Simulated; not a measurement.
# Simulated STM of Co monolayer on Ta(110), started ferromagnetic, part 2 of 2

Wanted: filled- and empty-state images of Co monolayer on Ta(110), started ferromagnetic.

Plane-wave DFT, PBE, built-in PAW (the session's first sound run).

So far. Step 2 (Relaxing the slab): The work function of the upper face is 4.00 eV.

## 3. Images and spectra (continued)

Band density in the ca plane at fractional y = 0.000, with atoms of Ta and Co within 0.2 Å of it.

Ten steps, logarithmic in the rise over the least value, from '0' (0.0 Å⁻³) to '9' (1.2 Å⁻³), each cell a mean:
```
33332222222333332111102588520000000000000000
43222222222123211111111344310000000000000000
22111122222122211112111111110000000000000000
22111122222222211122210011100000000000000000
21112233222222222222321000000000000000000000
11123333332221122222232111000000000000000000
21122333322222222222331110000000000000000000
21111233222222222123211000000000000000000000
22111122222222211112211111100000000000000000
32111122222123211111111222210000000000000000
43322222222233221111101466420000000000000000
33432222223333332111002699520000000000000000
```
Columns run along c (16.0 Å, from fractional 0.33 to 0.94 of the cell), rows up along a (4.7 Å). Atoms in or near the plane, at fractional coordinates: Ta at (0.33, 0.00), Ta at (0.42, 0.50), Ta at (0.51, 0.00), Ta at (0.60, 0.50), Co at (0.67, 0.00).

By hand: a state at energy E under a flat barrier decays with κ = 0.512 √(barrier in eV) Å⁻¹. For the window at +0.05 V the mean barrier is 3.99 − (+0.03) = 3.96 eV, so κ = 1.02 Å⁻¹ for states at the zone centre; the fit gives 1.05 Å⁻¹. It is larger, as for states with momentum along the surface, which decay faster.

Over the biases and setpoints the corrugation runs from 0.015 to 0.067 Å.

## 4. Another functional: hamiltonian.xc = "lda"

This step: plane-wave DFT, LDA, built-in PAW; Tersoff-Hamann images, but for the change named below.

The geometry is kept and the functional is LDA; other changes against the main runs: but for the change named below files.

The input, input.yaml:

```yaml
crystal:
  lattice:
    - [4.6810468915, 0.0, 0.0]
    - [0.0, 3.31, 0.0]
    - [0.0, 0.0, 25.9986242596]
  atoms:
    - { symbol: Ta, position: [0.0, 0.0, 0.3269403763] }
    - { symbol: Ta, position: [0.5, 0.5, 0.3269403763] }
    - { symbol: Ta, position: [0.0, 0.5, 0.4169652724] }
    - { symbol: Ta, position: [0.5, 0.0, 0.4169652724] }
    - { symbol: Ta, position: [0.0, 0.0, 0.5065711833] }
    - { symbol: Ta, position: [0.5, 0.5, 0.5065711833] }
    - { symbol: Ta, position: [0.0, 0.5, 0.5978674124] }
    - { symbol: Ta, position: [0.5, 0.0, 0.5978674124] }
    - { symbol: Co, position: [0.0, 0.0, 0.6681000857], spin: 3.0 }
    - { symbol: Co, position: [0.5, 0.5, 0.6681000857], spin: 3.0 }
magnetization:
  spin_polarized: true
kpoints:
  mp_grid: { grid: [14, 18, 1] }
hamiltonian:
  xc: lda
scf:
  occupations: { method: fermi_dirac, width: 0.05 }
  convergence: { dr2_threshold: 1.0e-09 }
  n_extra_bands: 22
efield:
  axis: 3
  dipole_correction: true
  ramp_position: 0.97
  ramp_width: 0.06
output:
  band_densities: [{ e_range: [-0.4, 0] }, { e_range: [0, 0.4] }]
  write_potential: true
  write_density: true
  volumetric_format: npy
```

On the command line:

```
$ dft run input.yaml --threads 4 --pin off --max-ram 12288MiB --backend cpu --events-out ev --progress --plain --runs-dir out
```

The job ended after 6.8 min (4 threads of Arm Neoverse V1, shared host; peak memory 5.3 GiB; 27 min of CPU time).

Numbers from this step:

```yaml
energy_at_zero_smearing: -87580.4026 eV
total_moment: 2.513 μB
work_function_upper_face: 4.376 eV
work_function_lower_face: 5.017 eV
dipole_along_the_normal: 0.05484 e·Å
decay_constant_at_minus_0p4_v: 1.212 Å⁻¹
decay_constant_at_plus_0p4_v: 1.132 Å⁻¹
step_between_the_vacuum_levels: -0.6405 eV
```

Tip height over the top atom over a1 and a2. Constant current at the density 2.703e-05 e/Å^3, sample bias -0.4 V.

Ten even steps from '0' (3.481 Å) to '9' (3.512 Å):
```
9998742000247899
9998752101257899
8888753111357888
7777754222457777
6677765434567776
5566766555667665
3456777666777654
2245777777777542
1135788888887531
0125789999987521
0024789999987420
0024789999987420
0024789999987420
0125789999987521
1135788888887531
2245777777777542
3456777666777654
5566766555667665
6677765434567776
7777754222457777
8888753111357888
9998752101257899
9998742000247899
9998742000247899
```
Columns: a1 from 0 to 0.938; rows upwards: a2 from 0 to 0.958.

Tip height over the top atom over a1 and a2. Constant current at the density 2.904e-05 e/Å^3, sample bias -0.4 V, tip polarisation 0.4 along the up spin.

Ten even steps from '0' (3.482 Å) to '9' (3.516 Å):
```
9987531000135789
9987532101235789
8876542212245678
7776543222345677
6665544434445566
5555555555555555
3444556666655444
2234567777765432
1224567888765422
0123578999875321
0013578999875310
0013578999875310
0013578999875310
0123578999875321
1224567888765422
2234567777765432
3444556666655444
5555555555555555
6665544434445566
7776543222345677
8876542212245678
9987532101235789
9987531000135789
9987531000135789
```
Columns: a1 from 0 to 0.938; rows upwards: a2 from 0 to 0.958.

Tip height over the top atom over a1 and a2. Constant current at the density 5.315e-05 e/Å^3, sample bias +0.4 V.

Ten even steps from '0' (3.468 Å) to '9' (3.538 Å):
```
9975321000123579
9875321000123578
8875321111123578
7765322222223567
6654333333333456
5544344555443445
3333345666543333
2222356777653222
1112357888753211
0012357898753210
0012357999753210
0002358999853200
0012357999753210
0012357898753210
1112357888753211
2222356777653222
3333345666543333
5544344555443445
6654333333333456
7765322222223567
8875321111123578
9875321000123578
9975321000123579
9985320000023589
```
Columns: a1 from 0 to 0.938; rows upwards: a2 from 0 to 0.958.

Tip height over the top atom over a1 and a2. Constant current at the density 4.489e-05 e/Å^3, sample bias +0.4 V, tip polarisation 0.4 along the up spin.

Ten even steps from '_' (3.475 Å) to '@' (3.528 Å):
```
@@@@%%**==::..______..::==**%%@@
@@%%##**==::..______..::==**##%%
%%%%##++==::::......::::==++##%%
####**++==--::::::::::--==++**##
****++====--------------====++**
++++==========++++++==========++
--------====++******++====------
::::::--==++**######**++==--::::
....::::==++##%%%%%%##++==::::..
____..::==**##%%@@%%##**==::..__
____..::==**%%@@@@@@%%**==::..__
____..::==**%%@@@@@@%%**==::..__
____..::==**%%@@@@@@%%**==::..__
____..::==**##%%@@%%##**==::..__
....::::==++##%%%%%%##++==::::..
::::::--==++**######**++==--::::
--------====++******++====------
++++==========++++++==========++
****++====--------------====++**
####**++==--::::::::::--==++**##
%%%%##++==::::......::::==++##%%
@@%%##**==::..______..::==**##%%
@@@@%%**==::..______..::==**%%@@
@@@@%%**==::..______..::==**%%@@
```
Columns: a1 from 0 to 0.938; rows upwards: a2 from 0 to 0.958.

Site moment by atom:

| atom | site moment (μB) |
| --- | --- |
| Ta1 | -0.01 |
| Ta2 | -0.01 |
| Ta3 | 0.01 |
| Ta4 | 0.01 |
| Ta5 | 0.01 |
| Ta6 | 0.01 |
| Ta7 | 0.03 |
| Ta8 | 0.03 |
| Co9 | 1.18 |
| Co10 | 1.18 |

The work function comes to 4.38 eV, +0.39 eV from the first level.

## 5. Another functional: hamiltonian.xc = "rpbe"

This step: plane-wave DFT, RPBE, built-in PAW; Tersoff-Hamann images, but for the change named below.

The geometry is kept and the functional is RPBE; other changes against the main runs: but for the change named below files.

input.yaml, as its differences from that of step 4:

```diff
@@ -21,3 +21,3 @@
 hamiltonian:
-  xc: lda
+  xc: rpbe
 scf:
```

It took 6.1 min on 4 threads; peak memory 5.4 GiB; 24 min of CPU time.

This step gave:

- energy at zero smearing: -89816.2928 eV
- total moment: 2.858 μB
- work function, upper face: 3.802 eV
- work function, lower face: 4.681 eV
- dipole along the normal: 0.07521 e·Å
- decay constant at -0.4 V: 1.119 Å⁻¹
- decay constant at +0.4 V: 1.009 Å⁻¹
- step between the vacuum levels: -0.8783 eV

Tip height over the top atom over a1 and a2. Constant current at the density 2.978e-05 e/Å^3, sample bias -0.4 V.

Ten even steps from '_' (3.486 Å) to '@' (3.507 Å):
```
++**%%@@@@%%==..__..==%%@@@@%%**
++**%%@@@@%%++..__..++%%@@@@%%**
==++%%@@@@%%++::__::++%%@@@@%%++
==++##@@@@%%++::..::++%%@@@@##++
--++##@@@@@@**--::--**@@@@@@##++
--==**@@@@@@**==--==**@@@@@@**==
::--**@@@@@@##++--++##@@@@@@**--
..::++%%@@@@##++==++##@@@@%%++::
__::++%%@@@@%%++==++%%@@@@%%++::
__..++%%@@@@%%**++**%%@@@@%%++..
__..==%%@@@@%%**++**%%@@@@%%==..
__..==%%@@@@%%**++**%%@@@@%%==..
__..==%%@@@@%%**++**%%@@@@%%==..
__..++%%@@@@%%**++**%%@@@@%%++..
__::++%%@@@@%%++==++%%@@@@%%++::
..::++%%@@@@##++==++##@@@@%%++::
::--**@@@@@@##++--++##@@@@@@**--
--==**@@@@@@**==--==**@@@@@@**==
--++##@@@@@@**--::--**@@@@@@##++
==++##@@@@%%++::..::++%%@@@@##++
==++%%@@@@%%++::__::++%%@@@@%%++
++**%%@@@@%%++..__..++%%@@@@%%**
++**%%@@@@%%==..__..==%%@@@@%%**
++**%%@@@@%%==..__..==%%@@@@%%**
```
Columns: a1 from 0 to 0.938; rows upwards: a2 from 0 to 0.958.

Tip height over the top atom over a1 and a2. Constant current at the density 3.177e-05 e/Å^3, sample bias -0.4 V, tip polarisation 0.4 along the up spin.

Values in Å, 22 rows by 16 columns, each cell a mean:
```
3.505 3.505 3.506 3.506 3.503 3.499 3.493 3.488 3.486 3.488 3.493 3.499 3.503 3.506 3.506 3.505
3.504 3.505 3.506 3.505 3.503 3.499 3.494 3.489 3.487 3.489 3.494 3.499 3.503 3.505 3.506 3.505
3.503 3.504 3.505 3.505 3.503 3.500 3.496 3.491 3.490 3.491 3.496 3.500 3.503 3.505 3.505 3.504
3.501 3.501 3.503 3.504 3.504 3.501 3.498 3.494 3.493 3.494 3.498 3.501 3.504 3.504 3.503 3.501
3.498 3.499 3.501 3.504 3.504 3.502 3.499 3.497 3.495 3.497 3.499 3.502 3.504 3.504 3.501 3.499
3.495 3.497 3.499 3.502 3.504 3.503 3.501 3.499 3.498 3.499 3.501 3.503 3.504 3.502 3.499 3.497
3.493 3.494 3.498 3.501 3.504 3.504 3.503 3.501 3.501 3.501 3.503 3.504 3.504 3.501 3.498 3.494
3.490 3.492 3.496 3.500 3.503 3.505 3.505 3.503 3.503 3.503 3.505 3.505 3.503 3.500 3.496 3.492
3.488 3.489 3.494 3.499 3.503 3.505 3.506 3.505 3.504 3.505 3.506 3.505 3.503 3.499 3.494 3.489
3.486 3.488 3.493 3.499 3.503 3.506 3.506 3.505 3.505 3.505 3.506 3.506 3.503 3.499 3.493 3.488
3.486 3.488 3.493 3.499 3.503 3.506 3.506 3.505 3.505 3.505 3.506 3.506 3.503 3.499 3.493 3.488
3.486 3.488 3.493 3.499 3.503 3.506 3.506 3.505 3.505 3.505 3.506 3.506 3.503 3.499 3.493 3.488
3.487 3.489 3.494 3.499 3.503 3.505 3.506 3.505 3.504 3.505 3.506 3.505 3.503 3.499 3.494 3.489
3.490 3.491 3.495 3.500 3.503 3.505 3.505 3.503 3.503 3.503 3.505 3.505 3.503 3.500 3.495 3.491
3.493 3.494 3.498 3.501 3.504 3.504 3.503 3.501 3.501 3.501 3.503 3.504 3.504 3.501 3.498 3.494
3.495 3.497 3.499 3.502 3.504 3.504 3.501 3.499 3.498 3.499 3.501 3.504 3.504 3.502 3.499 3.497
3.498 3.499 3.501 3.504 3.504 3.502 3.499 3.497 3.496 3.497 3.499 3.502 3.504 3.504 3.501 3.499
3.501 3.501 3.503 3.504 3.504 3.501 3.498 3.494 3.493 3.494 3.498 3.501 3.504 3.504 3.503 3.501
3.503 3.503 3.505 3.505 3.503 3.500 3.496 3.492 3.490 3.492 3.496 3.500 3.503 3.505 3.505 3.503
3.504 3.505 3.506 3.505 3.503 3.499 3.494 3.489 3.487 3.489 3.494 3.499 3.503 3.505 3.506 3.505
3.505 3.505 3.506 3.506 3.503 3.499 3.493 3.488 3.486 3.488 3.493 3.499 3.503 3.506 3.506 3.505
3.505 3.505 3.506 3.506 3.503 3.499 3.493 3.488 3.486 3.488 3.493 3.499 3.503 3.506 3.506 3.505
```
Columns: a1 from 0 to 0.938; rows upwards: a2 from 0 to 0.958.

Tip height over the top atom over a1 and a2. Constant current at the density 6.511e-05 e/Å^3, sample bias +0.4 V.

Values in Å, 22 rows by 16 columns, each cell a mean:
```
3.529 3.527 3.521 3.512 3.500 3.488 3.477 3.469 3.466 3.469 3.477 3.488 3.500 3.512 3.521 3.527
3.525 3.524 3.519 3.510 3.500 3.489 3.480 3.473 3.471 3.473 3.480 3.489 3.500 3.510 3.519 3.524
3.520 3.519 3.515 3.507 3.500 3.491 3.484 3.480 3.478 3.480 3.484 3.491 3.500 3.507 3.515 3.519
3.514 3.513 3.509 3.505 3.500 3.494 3.490 3.487 3.486 3.487 3.490 3.494 3.500 3.505 3.509 3.513
3.506 3.505 3.503 3.502 3.499 3.498 3.496 3.495 3.496 3.495 3.496 3.498 3.499 3.502 3.503 3.505
3.497 3.496 3.497 3.498 3.499 3.501 3.503 3.504 3.505 3.504 3.503 3.501 3.499 3.498 3.497 3.496
3.487 3.488 3.490 3.494 3.500 3.505 3.509 3.512 3.513 3.512 3.509 3.505 3.500 3.494 3.490 3.488
3.478 3.480 3.485 3.492 3.500 3.507 3.514 3.519 3.520 3.519 3.514 3.507 3.500 3.492 3.485 3.480
3.471 3.474 3.480 3.489 3.500 3.510 3.518 3.524 3.525 3.524 3.518 3.510 3.500 3.489 3.480 3.474
3.467 3.469 3.477 3.488 3.500 3.512 3.521 3.527 3.528 3.527 3.521 3.512 3.500 3.488 3.477 3.469
3.465 3.468 3.476 3.487 3.500 3.512 3.522 3.528 3.530 3.528 3.522 3.512 3.500 3.487 3.476 3.468
3.466 3.469 3.477 3.488 3.500 3.512 3.521 3.527 3.529 3.527 3.521 3.512 3.500 3.488 3.477 3.469
3.471 3.473 3.480 3.489 3.500 3.510 3.519 3.524 3.525 3.524 3.519 3.510 3.500 3.489 3.480 3.473
3.478 3.480 3.484 3.491 3.500 3.507 3.515 3.519 3.520 3.519 3.515 3.507 3.500 3.491 3.484 3.480
3.486 3.487 3.490 3.494 3.500 3.505 3.509 3.513 3.514 3.513 3.509 3.505 3.500 3.494 3.490 3.487
3.496 3.495 3.497 3.498 3.499 3.502 3.504 3.505 3.506 3.505 3.504 3.502 3.499 3.498 3.497 3.495
3.505 3.504 3.503 3.502 3.499 3.498 3.497 3.496 3.497 3.496 3.497 3.498 3.499 3.502 3.503 3.504
3.513 3.512 3.509 3.505 3.500 3.494 3.490 3.488 3.487 3.488 3.490 3.494 3.500 3.505 3.509 3.512
3.520 3.519 3.514 3.507 3.500 3.492 3.485 3.480 3.478 3.480 3.485 3.492 3.500 3.507 3.514 3.519
3.525 3.524 3.518 3.509 3.500 3.489 3.480 3.473 3.471 3.473 3.480 3.489 3.500 3.509 3.518 3.524
3.528 3.527 3.521 3.512 3.500 3.488 3.477 3.469 3.467 3.469 3.477 3.488 3.500 3.512 3.521 3.527
3.530 3.528 3.522 3.512 3.500 3.487 3.476 3.468 3.465 3.468 3.476 3.487 3.500 3.512 3.522 3.528
```
Columns: a1 from 0 to 0.938; rows upwards: a2 from 0 to 0.958.

Tip height over the top atom over a1 and a2. Constant current at the density 5.482e-05 e/Å^3, sample bias +0.4 V, tip polarisation 0.4 along the up spin.

Ten even steps from '_' (3.472 Å) to '@' (3.522 Å):
```
@@@@%%##++--::______::--++##%%@@
@@@@%%##++==::..__..::==++##%%@@
%%%%%%##++==--::..::--==++##%%%%
%%####**++==----::----==++**####
********++++==========++++******
++++++++++++++++++++++++++++++++
======++++**************++++====
::----==++**####%%####**++==----
..::--==++##%%%%%%%%%%##++==--::
__..::==++##%%@@@@@@%%##++==::..
____::--++##%%@@@@@@%%##++--::__
____::--++##@@@@@@@@@@##++--::__
____::--++##%%@@@@@@%%##++--::__
__..::==++##%%@@@@@@%%##++==::..
..::--==++##%%%%%%%%%%##++==--::
::----==++**####%%####**++==----
======++++**************++++====
++++++++++++++++++++++++++++++++
********++++==========++++******
%%####**++==----::----==++**####
%%%%%%##++==--::..::--==++##%%%%
@@@@%%##++==::..__..::==++##%%@@
@@@@%%##++--::______::--++##%%@@
@@@@@@##++--::______::--++##@@@@
```
Columns: a1 from 0 to 0.938; rows upwards: a2 from 0 to 0.958.

Site moment by atom:

| atom | site moment (μB) |
| --- | --- |
| Ta1 | -0.01 |
| Ta2 | -0.01 |
| Ta3 | 0.02 |
| Ta4 | 0.02 |
| Ta5 | 0.01 |
| Ta6 | 0.01 |
| Ta7 | 0.03 |
| Ta8 | 0.03 |
| Co9 | 1.39 |
| Co10 | 1.39 |

The work function comes to 3.80 eV, -0.18 eV from the first level.

## 6. The same run with other settings

This step: plane-wave DFT, PBE, built-in PAW; Tersoff-Hamann images.

A run with a changed input: it repeats the earlier run that gave the images with kpoints.mp_grid.grid from [14, 18, 1] to [3, 5, 1]; its output block differs too.

input.yaml, as its differences from that of step 5:

```diff
@@ -19,5 +19,5 @@
 kpoints:
-  mp_grid: { grid: [14, 18, 1] }
+  mp_grid: { grid: [3, 5, 1] }
 hamiltonian:
-  xc: rpbe
+  xc: pbe
 scf:
```

Wall time 26 s (4 threads); peak memory 1.3 GiB; 98 s of CPU time.

| quantity | this run | earlier run | difference |
| --- | --- | --- | --- |
| work function, upper face (eV) | 3.998 | 3.985 | 0.013 |
| work function, lower face (eV) | 4.800 | 4.797 | 0.0037 |
| dipole along the normal (e·Å) | 0.06870 | 0.06948 | -7.8e-4 |
| total moment (μB) | 2.421 | 2.802 | -0.38 |
| decay constant at -0.4 V (Å⁻¹) | 1.132 | 1.156 | -0.024 |
| corrugation at -0.4 V, setpoint from 3.5 Å (Å) | 0.05010 | 0.02114 | 0.029 |
| corrugation at -0.4 V, setpoint from 3.5 Å, polarised tip (Å) | 0.05373 | 0.02086 | 0.033 |
| decay constant at +0.4 V (Å⁻¹) | 1.065 | 1.052 | 0.013 |
| corrugation at +0.4 V, setpoint from 3.5 Å (Å) | 0.05437 | 0.06735 | -0.013 |

What moves beyond 0.01 in its unit (for the dipole 0.5 % and 5e-5 e·Å, for corrugations under 0.1 Å a tenth of their size): total moment (-0.381 μB), corrugation at -0.4 V, setpoint from 3.5 Å, polarised tip (+0.0329 Å), corrugation at -0.4 V, setpoint from 3.5 Å (+0.029 Å), decay constant at -0.4 V (-0.0239 Å⁻¹) and dipole along the normal (-0.000781 e·Å), among others.

The change shows in the results, which are not taken further.

## 7. Varying the input

An input spoilt on purpose, to show how the run answers: it repeats the earlier run that gave the images with crystal.lattice from lattice to lattic, and scf.max_iter set to 60; its output block differs too.

input.yaml, as its differences from that of step 6:

```diff
@@ -1,3 +1,3 @@
 crystal:
-  lattice:
+  lattic:
     - [4.6810468915, 0.0, 0.0]
@@ -19,3 +19,3 @@
 kpoints:
-  mp_grid: { grid: [3, 5, 1] }
+  mp_grid: { grid: [14, 18, 1] }
 hamiltonian:
@@ -26,2 +26,3 @@
   n_extra_bands: 22
+  max_iter: 60
 efield:
```

Wall time 0.02 s (4 threads); peak memory 0.019 GiB.

The program refused the input before any cycle.

The program's message: “Error: YAML parse error: error: line 2 column 3: unknown field `lattic`, expected one of checkpoint, saddle_side, structure_sha256, lattice, periodic, space_group, setting, atoms, reduce_to_primitive, …”

A key was misspelt on purpose.

## 8. What came out

| Quantity | Value |
| --- | --- |
| work function | 3.99 eV |
| filled states, sample bias -0.05 V, setpoint the mean density at 3.5 Å | corrugation 0.025 Å, highest over Co |
| filled states, sample bias -0.4 V, setpoint the mean density at 3.5 Å | corrugation 0.021 Å, highest 0.9 Å off the nearest upper atom (Co) |
| filled states, sample bias -1.2 V, setpoint the mean density at 3.5 Å | corrugation 0.015 Å, highest 1.3 Å off the nearest upper atom (Co) |
| empty states, sample bias +0.05 V, setpoint the mean density at 3.5 Å | corrugation 0.059 Å, highest over Co |
| empty states, sample bias +0.4 V, setpoint the mean density at 3.5 Å | corrugation 0.067 Å, highest over Co |
| empty states, sample bias +1.2 V, setpoint the mean density at 3.5 Å | corrugation 0.034 Å, highest over Co |

In words: The bright spots lie over Co or, by bias and height, over a point to the side of Co or, by bias and height, over a site between the upper atoms in the filled states and over Co in the empty states, with corrugations from 0.015 to 0.067 Å. Between 3 and 5 Å the density falls as exp(−2κz) with κ from 0.97 to 1.16 Å⁻¹, so the current drops by a factor of 7.0 to 10 per ångström. A spin-polarised tip changes the corrugation; over all biases run the largest change is from 0.025 to 0.0042 Å. Windows of 0.1 eV or less hold few states of the mesh, so their images are sensitive to sampling. The Tersoff-Hamann model takes an s-wave tip and leaves out forces between tip and sample. The in-plane cell was held at the value typed in, not relaxed. The magnetic order is the one reached from the typed start; other orders were not compared. Spin-orbit coupling is left out, which matters for the bands of elements this heavy.

[Logs are printed without paths, hosts, clocks, repeated set-up lines and the standing remarks that a program may print on its own settings, such as how far it seeks lower states.]

[Hosts, paths, dates, database ids (printed as entryN), source tags and the programs' standing remarks are cut or masked in the printed files.]
